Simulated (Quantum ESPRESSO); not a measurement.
# BaO, rock salt type, strained in the (001) plane: a series in biaxial strain in the plane, part 5 of 6

What law, if any, do the results for BaO, rock salt type, strained in the (001) plane follow against biaxial strain in the plane?

Quantum ESPRESSO 7.5; plane-wave DFT, PBE, PseudoDojo norm-conserving pseudopotentials.

So far. Step 6 (Relaxing cell and ions, -3 %):  The last row is no step: it is a fresh SCF in the final cell with a new plane-wave basis, +0 meV from the row before.

**9. Relaxing cell and ions, 3 %**

m7.relax.in

```
&control
  prefix = 'm7.relax'
  outdir = './out'
  pseudo_dir = './pseudo'
  nstep = 40
  forc_conv_thr = 0.001
  calculation = 'vc-relax'
/
&system
  ibrav = 0
  nat = 4
  ntyp = 2
  ecutwfc = 90
  ecutrho = 360
  occupations = 'fixed'
/
&electrons
  conv_thr = 1e-10
  mixing_beta = 0.6
  electron_maxstep = 120
/
&ions
/
&cell
  cell_dofree = 'z'
  press_conv_thr = 0.3
/
ATOMIC_SPECIES
  Ba  137.3270  Ba.dojo-sr-pbe-0.4.1-standard.upf
  O   15.9990  O.dojo-sr-pbe-0.4.1-standard.upf
CELL_PARAMETERS angstrom
  4.07194637485000 0.00000000000000 0.00000000000000
  0.00000000000000 4.07194637485000 0.00000000000000
  0.00000000000000 0.00000000000000 5.59086671700000
ATOMIC_POSITIONS crystal
  Ba  0.000000000000 0.000000000000 0.000000000000
  O   0.500000000000 0.500000000000 0.000000000000
  Ba  0.500000000000 0.500000000000 0.500000000000
  O   0.000000000000 0.000000000000 0.500000000000
K_POINTS automatic
  6 6 6 0 0 0
```

Launch:

```sh
> OMP_NUM_THREADS=1 mpirun -n 4 pw.x -nk 4 -in m7.relax.in > m7.relax.out
```

Output:

```text
[banner, memory and clock lines left out]
Program PWSCF v.7.5 starts
[...]
Message from routine setup:
[...]
number of electrons       =        32.00
     number of Kohn-Sham states=           16
     kinetic-energy cutoff     =      90.0000  Ry
     charge density cutoff     =     360.0000  Ry
[...]
number of k points=    40
[...]
Dense  grid:    72147 G-vectors     FFT dimensions: (  48,  48,  64)
[...]
Starting wfcs are   18 randomized atomic wfcs
[...]
estimated scf accuracy    <       1.67429567 Ry
[...]
estimated scf accuracy    <       4.70537592 Ry
[...]
estimated scf accuracy    <       0.02070008 Ry
[...]
estimated scf accuracy    <       0.01174223 Ry
[...]
estimated scf accuracy    <       0.00275925 Ry
[...]
estimated scf accuracy    <       0.00008821 Ry
[...]
estimated scf accuracy    <       0.00016994 Ry
[...]
estimated scf accuracy    <       0.00001189 Ry
[...]
estimated scf accuracy    <       0.00000275 Ry
[...]
estimated scf accuracy    <       0.00000045 Ry
[...]
estimated scf accuracy    <          2.1E-09 Ry
[...]
estimated scf accuracy    <          1.4E-09 Ry
[...]
estimated scf accuracy    <          1.8E-10 Ry
[...]
highest occupied level (ev):     7.6477
!    total energy              =    -178.91625346 Ry
     estimated scf accuracy    <          2.8E-11 Ry
[...]
one-electron contribution =     -26.03012631 Ry
     hartree contribution      =      30.60324015 Ry
     xc contribution           =     -43.52207867 Ry
     ewald contribution        =    -139.96728863 Ry
     convergence has been achieved in  14 iterations
[...]
Total force =     0.000000     Total SCF correction =     0.000000
[...]
estimated scf accuracy    <       0.00000698 Ry
[...]
estimated scf accuracy    <       0.00000081 Ry
[...]
estimated scf accuracy    <       0.00000016 Ry
[...]
estimated scf accuracy    <       0.00000001 Ry
[...]
estimated scf accuracy    <       0.00000001 Ry
[...]
highest occupied level (ev):     7.7143
!    total energy              =    -178.91663137 Ry
     estimated scf accuracy    <          8.7E-11 Ry
[...]
one-electron contribution =     -25.77901042 Ry
     hartree contribution      =      30.53974511 Ry
     xc contribution           =     -43.53047004 Ry
     ewald contribution        =    -140.14689602 Ry
     convergence has been achieved in   6 iterations
[...]
Total force =     0.000000     Total SCF correction =     0.000000
[...]
WARNING: bfgs curvature condition failed, Theta= 0.979
[...]
estimated scf accuracy    <       0.00000843 Ry
[...]
estimated scf accuracy    <       0.00000089 Ry
[...]
estimated scf accuracy    <       0.00000004 Ry
[...]
estimated scf accuracy    <       0.00000003 Ry
[...]
estimated scf accuracy    <       0.00000002 Ry
[...]
estimated scf accuracy    <          9.3E-11 Ry
[...]
estimated scf accuracy    <          3.8E-10 Ry
[...]
estimated scf accuracy    <          5.0E-11 Ry
[...]
estimated scf accuracy    <          8.4E-12 Ry
[...]
highest occupied level (ev):     7.7887
!    total energy              =    -178.91695619 Ry
     estimated scf accuracy    <          3.5E-13 Ry
[...]
one-electron contribution =     -25.50477587 Ry
     hartree contribution      =      30.47169678 Ry
     xc contribution           =     -43.53995510 Ry
     ewald contribution        =    -140.34392200 Ry
     convergence has been achieved in  10 iterations
[...]
Total force =     0.000000     Total SCF correction =     0.000000
[...]
estimated scf accuracy    <       0.00001947 Ry
[...]
estimated scf accuracy    <       0.00000200 Ry
[...]
estimated scf accuracy    <       0.00000007 Ry
[...]
estimated scf accuracy    <       0.00000006 Ry
[...]
estimated scf accuracy    <       0.00000002 Ry
[...]
estimated scf accuracy    <          1.1E-09 Ry
[...]
estimated scf accuracy    <          5.0E-10 Ry
[...]
estimated scf accuracy    <          5.0E-11 Ry
[...]
highest occupied level (ev):     7.9029
!    total energy              =    -178.91725194 Ry
     estimated scf accuracy    <          6.1E-13 Ry
[...]
one-electron contribution =     -25.09708728 Ry
     hartree contribution      =      30.37280368 Ry
     xc contribution           =     -43.55461155 Ry
     ewald contribution        =    -140.63835679 Ry
     convergence has been achieved in   9 iterations
[...]
Total force =     0.000000     Total SCF correction =     0.000000
[...]
estimated scf accuracy    <       0.00001065 Ry
[...]
estimated scf accuracy    <       0.00000109 Ry
[...]
estimated scf accuracy    <       0.00000002 Ry
[...]
estimated scf accuracy    <          6.5E-09 Ry
[...]
estimated scf accuracy    <          7.8E-09 Ry
[...]
estimated scf accuracy    <          4.0E-10 Ry
[...]
estimated scf accuracy    <          1.2E-10 Ry
[...]
estimated scf accuracy    <          3.3E-11 Ry
[...]
estimated scf accuracy    <          7.4E-12 Ry
[...]
estimated scf accuracy    <          1.6E-12 Ry
[...]
highest occupied level (ev):     7.9888
!    total energy              =    -178.91731174 Ry
     estimated scf accuracy    <          8.3E-13 Ry
[...]
one-electron contribution =     -24.80041685 Ry
     hartree contribution      =      30.30269172 Ry
     xc contribution           =     -43.56573638 Ry
     ewald contribution        =    -140.85385023 Ry
     convergence has been achieved in  11 iterations
[...]
Total force =     0.000000     Total SCF correction =     0.000000
[...]
estimated scf accuracy    <       0.00000006 Ry
[...]
estimated scf accuracy    <          6.2E-09 Ry
[...]
estimated scf accuracy    <          8.2E-11 Ry
[...]
estimated scf accuracy    <          1.7E-11 Ry
[...]
estimated scf accuracy    <          2.9E-12 Ry
[...]
highest occupied level (ev):     7.9823
!    total energy              =    -178.91731213 Ry
     estimated scf accuracy    <          7.6E-14 Ry
[...]
one-electron contribution =     -24.82262785 Ry
     hartree contribution      =      30.30788901 Ry
     xc contribution           =     -43.56489078 Ry
     ewald contribution        =    -140.83768251 Ry
     convergence has been achieved in   6 iterations
[...]
Total force =     0.000000     Total SCF correction =     0.000000
[...]
number of electrons       =        32.00
     number of Kohn-Sham states=           16
     kinetic-energy cutoff     =      90.0000  Ry
     charge density cutoff     =     360.0000  Ry
[...]
number of k points=    40
[...]
Dense  grid:    70739 G-vectors     FFT dimensions: (  48,  48,  64)
[...]
Starting wfcs are   18 randomized atomic wfcs
[...]
estimated scf accuracy    <       1.46192093 Ry
[...]
estimated scf accuracy    <       3.40073558 Ry
[...]
estimated scf accuracy    <       0.02156543 Ry
[...]
estimated scf accuracy    <       0.00338949 Ry
[...]
estimated scf accuracy    <       0.00108073 Ry
[...]
estimated scf accuracy    <       0.00000575 Ry
[...]
estimated scf accuracy    <       0.00000823 Ry
[...]
estimated scf accuracy    <       0.00000146 Ry
[...]
estimated scf accuracy    <       0.00000021 Ry
[...]
estimated scf accuracy    <       0.00000007 Ry
[...]
estimated scf accuracy    <       0.00000006 Ry
[...]
estimated scf accuracy    <          2.1E-09 Ry
[...]
estimated scf accuracy    <          5.3E-10 Ry
[...]
estimated scf accuracy    <          1.6E-10 Ry
[...]
estimated scf accuracy    <          9.4E-12 Ry
[...]
estimated scf accuracy    <          1.8E-12 Ry
[...]
highest occupied level (ev):     7.9823
!    total energy              =    -178.91731151 Ry
     estimated scf accuracy    <          3.0E-13 Ry
[...]
one-electron contribution =     -24.82263532 Ry
     hartree contribution      =      30.30789523 Ry
     xc contribution           =     -43.56488891 Ry
     ewald contribution        =    -140.83768251 Ry
     convergence has been achieved in  17 iterations
[...]
Total force =     0.000000     Total SCF correction =     0.000000
[...]
```

It took 2.7 min on 4 MPI ranks of Arm Neoverse V1, shared host; peak memory 0.46 GiB; 11 min of CPU time.

Relaxation path:

```tsv
step	energy less that of the first step (eV)	largest force (eV/Å)	volume (Å³)
1	0.0000	0.0000	92.70
2	-0.0051	0.0000	92.32
3	-0.0096	0.0000	91.91
4	-0.0136	0.0000	91.28
5	-0.0144	0.0000	90.83
6	-0.0144	0.0000	90.86
7	-0.0144	0.0000	90.86
```

```tsv
conventional cell, symmetrised	before	after	change
a (Å)	4.072	4.072	+0.0 %
b (Å)	4.072	4.072	+0.0 %
c (Å)	5.591	5.480	-2.0 %
volume (Å³/atom)	23.18	22.72	-2.0 %
```

The relaxed structure:

```cif
data_structure
_symmetry_space_group_name_H-M 'P 1'
_symmetry_Int_Tables_number 1
_cell_length_a 4.0719
_cell_length_b 4.0719
_cell_length_c 5.4799
_cell_angle_alpha 90.000
_cell_angle_beta 90.000
_cell_angle_gamma 90.000
_cell_volume 90.86
loop_
_atom_site_label
_atom_site_type_symbol
_atom_site_fract_x
_atom_site_fract_y
_atom_site_fract_z
_atom_site_occupancy
Ba1 Ba 0.00000 0.00000 0.00000 1
O2 O 0.50000 0.50000 0.00000 1
Ba3 Ba 0.50000 0.50000 0.50000 1
O4 O 0.00000 0.00000 0.50000 1
```

 The last row is no step: it is a fresh SCF in the final cell with a new plane-wave basis, +0 meV from the row before.

This step gave:

| Quantity | Value |
| --- | --- |
| free energy | -2434.2940 eV |
| valence top, on the run's zero | 7.982 eV |

**10. Ground state, 3 %**

m7.scf.in

```
&control
  prefix = 'm7.scf'
  outdir = './out'
  pseudo_dir = './pseudo'
  calculation = 'scf'
  tprnfor = .true.
/
&system
  ibrav = 0
  nat = 4
  ntyp = 2
  ecutwfc = 72
  ecutrho = 288
  occupations = 'fixed'
  nbnd = 20
/
&electrons
  conv_thr = 1e-09
  mixing_beta = 0.6
  electron_maxstep = 120
/
ATOMIC_SPECIES
  Ba  137.3270  Ba.dojo-sr-pbe-0.4.1-standard.upf
  O   15.9990  O.dojo-sr-pbe-0.4.1-standard.upf
CELL_PARAMETERS angstrom
  4.07194637500000 0.00000000000000 0.00000000000000
  0.00000000000000 4.07194637500000 0.00000000000000
  0.00000000000000 0.00000000000000 5.47986181800000
ATOMIC_POSITIONS crystal
  Ba  0.000000000000 0.000000000000 0.000000000000
  O   0.500000000000 0.500000000000 0.000000000000
  Ba  0.500000000000 0.500000000000 0.500000000000
  O   0.000000000000 0.000000000000 0.500000000000
K_POINTS automatic
  6 6 6 0 0 0
```

Launch:

```sh
> OMP_NUM_THREADS=1 mpirun -n 4 pw.x -nk 4 -in m7.scf.in > m7.scf.out
```

Output:

```text
[banner, memory and clock lines left out]
Program PWSCF v.7.5 starts
[...]
Message from routine setup:
[...]
number of electrons       =        32.00
     number of Kohn-Sham states=           20
     kinetic-energy cutoff     =      72.0000  Ry
     charge density cutoff     =     288.0000  Ry
[...]
number of k points=    40
[...]
Dense  grid:    50623 G-vectors     FFT dimensions: (  45,  45,  60)
[...]
Starting wfcs are   18 randomized atomic wfcs +    2 random wfcs
[...]
estimated scf accuracy    <       1.51923960 Ry
[...]
estimated scf accuracy    <       4.63131194 Ry
[...]
estimated scf accuracy    <       0.05666633 Ry
[...]
estimated scf accuracy    <       0.03672948 Ry
[...]
estimated scf accuracy    <       0.00287584 Ry
[...]
estimated scf accuracy    <       0.00146004 Ry
[...]
estimated scf accuracy    <       0.00037550 Ry
[...]
estimated scf accuracy    <       0.00000927 Ry
[...]
estimated scf accuracy    <       0.00004101 Ry
[...]
estimated scf accuracy    <       0.00000154 Ry
[...]
estimated scf accuracy    <       0.00000034 Ry
[...]
estimated scf accuracy    <       0.00000006 Ry
[...]
estimated scf accuracy    <          2.1E-09 Ry
[...]
highest occupied, lowest unoccupied level (ev):     7.9822    9.9036
!    total energy              =    -178.91596603 Ry
     estimated scf accuracy    <          1.2E-12 Ry
[...]
one-electron contribution =     -24.82092455 Ry
     hartree contribution      =      30.30648219 Ry
     xc contribution           =     -43.56384116 Ry
     ewald contribution        =    -140.83768251 Ry
     convergence has been achieved in  14 iterations
[...]
Total force =     0.000000     Total SCF correction =     0.000000
[...]
```

Wall time 29 s (4 MPI ranks); peak memory 0.39 GiB.

Numbers from this step:

```
free energy                          : -2434.2757 eV
conduction bottom, on the run's zero : 9.904 eV
gap by band count                    : 1.921 eV
```

**11. Complex band structure, 3 %**

m7.cbs.in

```
&inputcond
  outdir = './out'
  prefixl = 'm7.scf'
  band_file = 'm7.cbs'
  ikind = 0
  ewind = 4.0
  epsproj = 1e-05
  nz1 = 7
  energy0 = 4.5
  denergy = -0.1
/
3
  0.00000000 0.00000000 1.00000000
  0.50000000 0.00000000 1.00000000
  0.50000000 0.50000000 1.00000000
56
```

Launch:

```sh
> OMP_NUM_THREADS=1 mpirun -n 4 pwcond.x -in m7.cbs.in > m7.cbs.out
```

Output:

```text
[banner, memory and clock lines left out]
Program PWCOND v.7.5 starts
[citation notice left out]

[...]
./out/m7.scf.save/

     IMPORTANT: XC functional enforced from input :
     Exchange-correlation= PBE
                           (   1   4   3   4   0   0   0)
     Any further DFT definition will be discarded
     Please, verify this is what you really want

     Check: negative core charge=   -0.000002
     Reading collected, re-writing distributed wavefunctions

===== INPUT FILE containing the left lead =====

     GEOMETRY:

[...]
Right moving states:
   k1(2pi/a)   k2(2pi/a)   E-Ef (eV)
  -0.2891271   0.0000000  -0.9000000
  -0.2905544  -0.0000000  -0.9000000
 Left moving states:
   k1(2pi/a)   k2(2pi/a)   E-Ef (eV)
   0.2891271   0.0000000  -0.9000000
   0.2905544  -0.0000000  -0.9000000

---  E-Ef =   -1.0000000  k =    0.5000000   0.5000000
---  ie =         56  ik =          3
 Nchannels of the left tip =            2
 Right moving states:
   k1(2pi/a)   k2(2pi/a)   E-Ef (eV)
  -0.3179160   0.0000000  -1.0000000
  -0.3194362  -0.0000000  -1.0000000
 Left moving states:
   k1(2pi/a)   k2(2pi/a)   E-Ef (eV)
   0.3179160   0.0000000  -1.0000000
   0.3194362  -0.0000000  -1.0000000

[...]
```

It took 2.5 min on 4 MPI ranks; peak memory 0.25 GiB; 9.9 min of CPU time.

K across = (0, 0) in the cell's reciprocal vectors; values within 0.0025 1/Å of each other count once, columns are sorted by size at each energy, a dash where no further value was kept. The Im kz of the slowest decaying states by energy, zero at the highest filled level of the SCF mesh:

```tsv
energy (eV)	decay 1 (Å⁻¹)	decay 2 (Å⁻¹)	decay 3 (Å⁻¹)
-1.00	0.559	0.928	1.21
-0.70	0.412	0.88	1.17
-0.50	0.108	0.847	1.14
-0.20	0.06	0.225	0.377
0.00	0.13	0.412	0.451
0.30	0.163	0.182	0.477
0.60	0.212	0.225	0.498
0.80	0.226	0.253	0.503
1.10	0.239	0.286	0.499
1.40	0.246	0.311	0.399
1.60	0.247	0.314	0.324
1.90	0.082	0.242	0.34
2.10	0.234	0.348	0.466
2.40	0.212	0.358	0.445
2.70	0.171	0.364	0.42
2.90	0.119	0.367	0.4
3.20	0.365	0.369	0.56
3.50	0.324	0.367	0.511
3.70	0.291	0.365	0.483
4.00	0.229	0.358	0.446
4.20	0.172	0.352	0.426
4.50	0.339	0.398	0.787
```

[end of part 5 of 6]

[Logs are printed without paths, hosts, clocks, repeated set-up lines and the standing remarks that a program may print on its own settings, such as how far it seeks lower states.]

[Hosts, paths, dates, database ids (printed as entryN), source tags and the programs' standing remarks are cut or masked in the printed files.]

[Maps of the electrostatic potential energy from the unnamed code leave out the sawtooth potential of an applied field or a dipole correction, so their vacuum need not be flat; planar profiles and work functions include it.]
